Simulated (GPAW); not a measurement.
## A GW chain in GPAW: P (honeycomb multilayer)

How does a plane-wave GW calculation on P (honeycomb multilayer) run from the first input to the gap?

Calculated with GPAW 26.7.0; LDA and many-body steps on it, plane waves.

This is a report of a sequence of runs, with most program output left out.

## (1) Set-up

The cell holds 4 atoms: 4 P. Cell: a = 3.280 Å, b = 3.280 Å, c = 16.800 Å, α = 90.0°, β = 90.0°, γ = 120.0°. Vacuum lies along c.

As a file:

```cif
data_structure
_symmetry_space_group_name_H-M 'P 1'
_symmetry_Int_Tables_number 1
_cell_length_a 3.2800
_cell_length_b 3.2800
_cell_length_c 16.8000
_cell_angle_alpha 90.000
_cell_angle_beta 90.000
_cell_angle_gamma 120.000
_cell_volume 156.53
loop_
_atom_site_label
_atom_site_type_symbol
_atom_site_fract_x
_atom_site_fract_y
_atom_site_fract_z
_atom_site_occupancy
P1 P 0.33333 0.66667 0.40179 1
P2 P 0.66667 0.33333 0.32798 1
P3 P 0.66667 0.33333 0.67202 1
P4 P 0.33333 0.66667 0.59821 1
```

The start is a generated structure, not a measured one.

## (2) Relaxation

This step: GPAW 26.7.0; DFT, LDA, plane waves, PAW.

A relaxation at this level of theory: leftover forces would pass straight into the levels.

Input file run.py:

```python
import json
import numpy as np
from gpaw.mpi import world
from ase import Atoms
from ase.constraints import FixSymmetry
from ase.filters import FrechetCellFilter
from ase.optimize import BFGS
from gpaw import GPAW, PW, FermiDirac

atoms = Atoms(['P', 'P', 'P', 'P'],
    cell=[[3.2800000000, 0.0000000000, 0.0000000000],
      [-1.6400000000, 2.8405633244, 0.0000000000],
      [0.0000000000, 0.0000000000, 16.8000000000]],
    scaled_positions=[[0.3333333333, 0.6666666667, 0.4017857143],
      [0.6666666667, 0.3333333333, 0.3279761904],
      [0.6666666667, 0.3333333333, 0.6720238096],
      [0.3333333333, 0.6666666667, 0.5982142857]],
    pbc=(True, True, False))
atoms.set_constraint(FixSymmetry(atoms))
atoms.calc = GPAW(mode=PW(550),
    xc='LDA',
    kpts={'size': (9, 9, 1), 'gamma': True},
    occupations=FermiDirac(0.02),
    convergence={'density': 1e-5},
    txt='relax.txt')
steps = []
opt = BFGS(FrechetCellFilter(atoms, mask=[1, 1, 0, 0, 0, 1]), logfile='bfgs.log')
opt.attach(lambda: steps.append([atoms.get_potential_energy(), atoms.cell[:], atoms.positions.copy(), atoms.get_forces()]))
converged = opt.run(fmax=0.03, steps=50)
res = {'converged': bool(converged), 'steps': steps, 'cell': atoms.cell[:], 'frac': atoms.get_scaled_positions()}

if world.rank == 0:
    with open('result.json', 'w') as f:
        json.dump(res, f, default=lambda x: x.tolist())
```

On the command line:

```console
> mpirun -n 12 gpaw python run.py
```

Run time: 29 s. Hardware: 12 MPI ranks of Arm Neoverse V2, shared host; peak memory 2.6 GiB; 5.8 min of CPU time.

Relaxation path:

```csv
step,energy less that of the first step (eV),largest force (eV/Å)
1,0.0000,0.4621
2,-0.0105,0.3137
3,-0.0305,0.4472
4,-0.0384,0.4809
5,-0.0606,0.3456
6,-0.0658,0.1735
7,-0.0697,0.2331
8,-0.0756,0.3517
9,-0.0878,0.4595
10,-0.1047,0.4450
11,-0.1214,0.2668
12,-0.1282,0.0661
13,-0.1289,0.0089
```

The atoms that moved most (Å):

```
atom     dx     dy      dz  length
  P2  0.000  0.000  -0.352   0.352
  P3  0.000  0.000   0.352   0.352
  P4  0.000  0.000   0.350   0.350
  P1  0.000  0.000  -0.350   0.350
```

The relaxed structure:

```
P
1.0
     3.22021    0.00000    0.00000
    -1.61010    2.78878    0.00000
     0.00000    0.00000   16.80000
P
4
Direct
  0.33333 0.66667 0.38095
  0.66667 0.33333 0.30702
  0.66667 0.33333 0.69298
  0.33333 0.66667 0.61905
```

## (3) Ground state

The ground-state density comes first.

Input file run.py:

```python
import json
import numpy as np
from gpaw.mpi import world
from ase import Atoms
from gpaw import GPAW, PW, FermiDirac

atoms = Atoms(['P', 'P', 'P', 'P'],
    cell=[[3.2202089985, 0.0000000000, 0.0000000000],
      [-1.6101044993, 2.7887827982, 0.0000000000],
      [0.0000000000, 0.0000000000, 16.8000000000]],
    scaled_positions=[[0.3333333333, 0.6666666667, 0.3809531582],
      [0.6666666667, 0.3333333333, 0.3070173409],
      [0.6666666667, 0.3333333333, 0.6929826591],
      [0.3333333333, 0.6666666667, 0.6190468418]],
    pbc=(True, True, False))
calc = GPAW(mode=PW(450),
    xc='LDA',
    kpts={'size': (12, 12, 1), 'gamma': True},
    occupations=FermiDirac(0.001),
    nbands=-8,
    convergence={'density': 1e-6, 'bands': -3},
    maxiter=100,
    txt='gs.txt')
atoms.calc = calc
res = {'energy': atoms.get_potential_energy()}
kpts = calc.get_ibz_k_points()
res['kpts'] = kpts
res['eigenvalues'] = [calc.get_eigenvalues(kpt=k) for k in range(len(kpts))]
res['n_electrons'] = calc.get_number_of_electrons()
calc.write('gs.gpw')

if world.rank == 0:
    with open('result.json', 'w') as f:
        json.dump(res, f, default=lambda x: x.tolist())
```

On the command line:

```console
> mpirun -n 12 gpaw python run.py
```

Run time: 3.9 s. Hardware: 12 MPI ranks; peak memory 1.7 GiB; 45 s of CPU time.

This step gave:

```
total energy               : -23.58 eV
gap                        : 1.454 eV
k of the valence top       : 0.3333, -0.1667, 0
k of the conduction bottom : 0.3333, 0, 0
least direct gap           : 1.773 eV
```

The gap is indirect, with the least direct gap 0.32 eV higher.

## (4) Bands along the symmetry lines

Levels along a band path, at the cheap level, show where the edges lie and whether the meshes to come will hold them.

Input file run.py:

```python
import json
import numpy as np
from gpaw.mpi import world
from gpaw import GPAW

path = [[0.000000, 0.000000, 0.000000],
    [0.062500, 0.000000, 0.000000],
    [0.125000, 0.000000, 0.000000],
    [0.187500, 0.000000, 0.000000],
    [0.250000, 0.000000, 0.000000],
    [0.312500, 0.000000, 0.000000],
    [0.375000, 0.000000, 0.000000],
    [0.437500, 0.000000, 0.000000],
    [0.500000, 0.000000, 0.000000],
    [0.479167, 0.041667, 0.000000],
    [0.458333, 0.083333, 0.000000],
    [0.437500, 0.125000, 0.000000],
    [0.416667, 0.166667, 0.000000],
    [0.395833, 0.208333, 0.000000],
    [0.375000, 0.250000, 0.000000],
    [0.354167, 0.291667, 0.000000],
    [0.333333, 0.333333, 0.000000],
    [0.291667, 0.291667, 0.000000],
    [0.250000, 0.250000, 0.000000],
    [0.208333, 0.208333, 0.000000],
    [0.166667, 0.166667, 0.000000],
    [0.125000, 0.125000, 0.000000],
    [0.083333, 0.083333, 0.000000],
    [0.041667, 0.041667, 0.000000],
    [0.000000, 0.000000, 0.000000]]
calc = GPAW('gs.gpw').fixed_density(kpts=path,
    symmetry='off',
    nbands=20,
    convergence={'bands': 16},
    txt='bands.txt')
res = {}
kpts = calc.get_ibz_k_points()
res['kpts'] = kpts
res['eigenvalues'] = [calc.get_eigenvalues(kpt=k) for k in range(len(kpts))]
res['n_electrons'] = calc.get_number_of_electrons()

if world.rank == 0:
    with open('result.json', 'w') as f:
        json.dump(res, f, default=lambda x: x.tolist())
```

On the command line:

```console
> mpirun -n 12 gpaw python run.py
```

Elapsed: 3.9 s, on 12 MPI ranks; peak memory 1.8 GiB; 45 s of CPU time.

Numbers from this step:

```yaml
gap: 1.444 eV
k_of_the_valence_top: 0.1667, 0.1667, 0
k_of_the_conduction_bottom: 0.375, 0, 0
least_direct_gap: 1.706 eV
```

The gap is 1.444 eV, −0.010 eV from the run before at this level.

The electronic bands at the labelled points (eV, zero at the top of the highest filled band):

```
  point  band 7  band 8  band 9  band 10  band 11  band 12  band 13  band 14
      Γ   -0.26   -0.26   -0.25    -0.25     3.77     3.77     3.79     3.79
halfway   -1.68   -1.67   -0.73    -0.03     1.92     2.07     4.57     4.90
      M   -2.54   -2.53   -1.87    -1.58     1.63     1.73     2.79     3.48
halfway   -2.97   -2.75   -1.77    -1.49     2.40     2.78     3.95     4.19
      K   -2.25   -2.05   -1.99    -1.82     1.55     1.83     4.82     4.91
halfway   -3.08   -3.06   -0.62     0.00     3.06     3.43     4.00     4.15
      Γ   -0.26   -0.26   -0.25    -0.25     3.77     3.77     3.79     3.79
```

## (5) Empty states on the mesh, 12×12×1 mesh, 255 bands

The sums over transitions need many empty states on a uniform mesh; this step solves for them.

Input file run.py:

```python
import json
import numpy as np
from gpaw.mpi import world
from gpaw import GPAW

calc = GPAW('gs.gpw').fixed_density(kpts={'size': (12, 12, 1), 'gamma': True},
    parallel={'domain': 1, 'band': 1},
    txt='nscf.txt')
calc.diagonalize_full_hamiltonian(nbands=255)
calc.write('full.gpw', mode='all')
res = {}
kpts = calc.get_ibz_k_points()
res['kpts'] = kpts
res['eigenvalues'] = [calc.get_eigenvalues(kpt=k) for k in range(len(kpts))]
res['n_electrons'] = calc.get_number_of_electrons()

if world.rank == 0:
    with open('result.json', 'w') as f:
        json.dump(res, f, default=lambda x: x.tolist())
```

On the command line:

```console
> mpirun -n 12 gpaw python run.py
```

Run time: 57 s. Hardware: 12 MPI ranks; peak memory 10 GiB.

Numbers from this step:

- gap: 1.454 eV
- k of the valence top: 0.3333, -0.1667, 0
- k of the conduction bottom: 0.3333, 0, 0
- least direct gap: 1.773 eV
- k points computed: 19
- lowest point of the top converged band, above the valence top: 75.5751 eV

On this mesh the gap is 1.454 eV.

## (6) Screening and self-energy, 12×12×1 mesh, 113 bands, screening to 48 eV

Now the one-shot GW correction: screening in the RPA, then the self-energy of the levels asked for.

This step: G0W0 on LDA, plane waves, PAW.

Input file run.py:

```python
import json
import numpy as np
from gpaw.mpi import world
from gpaw.response.g0w0 import G0W0

gw = G0W0('full.gpw',
    filename='gw',
    kpts=[0, 6, 8],
    bands=(8, 12),
    ecut=48,
    nbands=113,
    truncation='2D',
    integrate_gamma='sphere',
    q0_correction=True,
    frequencies={'type': 'nonlinear', 'domega0': 0.15, 'omega2': 15.0},
    eta=0.1,
    nblocksmax=True)
gw.calculate()
res = {mode: {k: v for k, v in r.items() if k != 'sigma_eskwn'}
       for mode, r in gw.all_results.items()}

if world.rank == 0:
    with open('result.json', 'w') as f:
        json.dump(res, f, default=lambda x: x.tolist())
```

On the command line:

```console
> mpirun -n 12 gpaw python run.py
```

Run time: 81 s. Hardware: 12 MPI ranks; peak memory 3.9 GiB.

Numbers from this step:

| Quantity | Value |
| --- | --- |
| G0W0 gap on the points computed | 2.532 eV |
| least direct G0W0 gap on the computed points | 2.904 eV |
| Z at the valence top | 0.7599 |
| Z at the conduction bottom | 0.7659 |
| starting gap on the mesh | 1.454 eV |
| k of the valence top | 0, 0, 0 |
| k of the conduction bottom | 0.3333, 0, 0 |

The gap on the mesh goes from 1.45 eV to 2.53 eV, a correction of +1.08 eV.

Limits: finite bands, cutoff and mesh. v1 is the top filled band, c1 the lowest empty one. The levels before and after the correction (eV, zero at the valence-band top of each column):

```
           conduction bottom  valence top
Kohn-Sham               1.45         0.00
     G0W0               2.53         0.00
```

```
                    level  energy (eV)
Kohn-Sham         Γ v2-v1       -0.248
Kohn-Sham         Γ c1-c2        3.767
Kohn-Sham  (0.333 0 0) v2       -0.760
Kohn-Sham  (0.333 0 0) v1       -0.319
Kohn-Sham  (0.333 0 0) c1        1.454
Kohn-Sham  (0.333 0 0) c2        1.737
     G0W0         Γ v2-v1        0.000
     G0W0         Γ c1-c2        5.075
     G0W0  (0.333 0 0) v2       -0.895
     G0W0  (0.333 0 0) v1       -0.372
     G0W0  (0.333 0 0) c1        2.532
     G0W0  (0.333 0 0) c2        2.859
```

## (7) Where the time went

Times are wall times on 12 MPI ranks of Arm Neoverse V2, shared host, good to a factor of about two.

| step | time | share | memory (GiB) |
| --- | --- | --- | --- |
| relaxation | 29 s | 17 % | 2.6 |
| ground state | 3.9 s | 2 % | 1.7 |
| bands along the symmetry lines | 3.9 s | 2 % | 1.8 |
| empty states on the mesh | 57 s | 33 % | 10 |
| screening and self-energy | 81 s | 46 % | 3.9 |

## (8) Outcome

| Quantity | Value |
| --- | --- |
| LDA gap | 1.44 eV, indirect |
| G0W0 gap on the mesh | 2.53 eV |
| GW settings | 12×12×1 mesh, 113 bands, screening to 48 eV, full frequency, Hilbert transform |
| known limits | not at the basis limit |

**Reading.** G0W0 moves the gap on the mesh from 1.45 eV to 2.53 eV (+1.08 eV), with Z of 0.76 and 0.77 at the edges. Only 3 of the mesh's irreducible points were corrected, so a valley elsewhere could overtake. Bands and cutoff are finite, so the gap is not at the basis limit. The miss can reach some tenths of an eV and take either sign; the mesh is an error of its own. These stock PAW sets were not made for GW. In the G0W0 run levels were corrected at 3 k points alone, so a gap called «on the mesh» is the least over those, and an edge elsewhere would be missed.

[Paths, hosts, dates, memory and timing lines, banners, echoed tables and standing remarks are left out of the program output.]

[Logs are printed without paths, hosts, clocks, repeated set-up lines and the standing remarks that a program may print on its own settings, such as how far it seeks lower states.]

[Runs of the session that timed out or met a known fault of the program may be left out.]

[Hosts, paths, dates, database ids (printed as entryN), source tags and the programs' standing remarks are cut or masked in the printed files.]
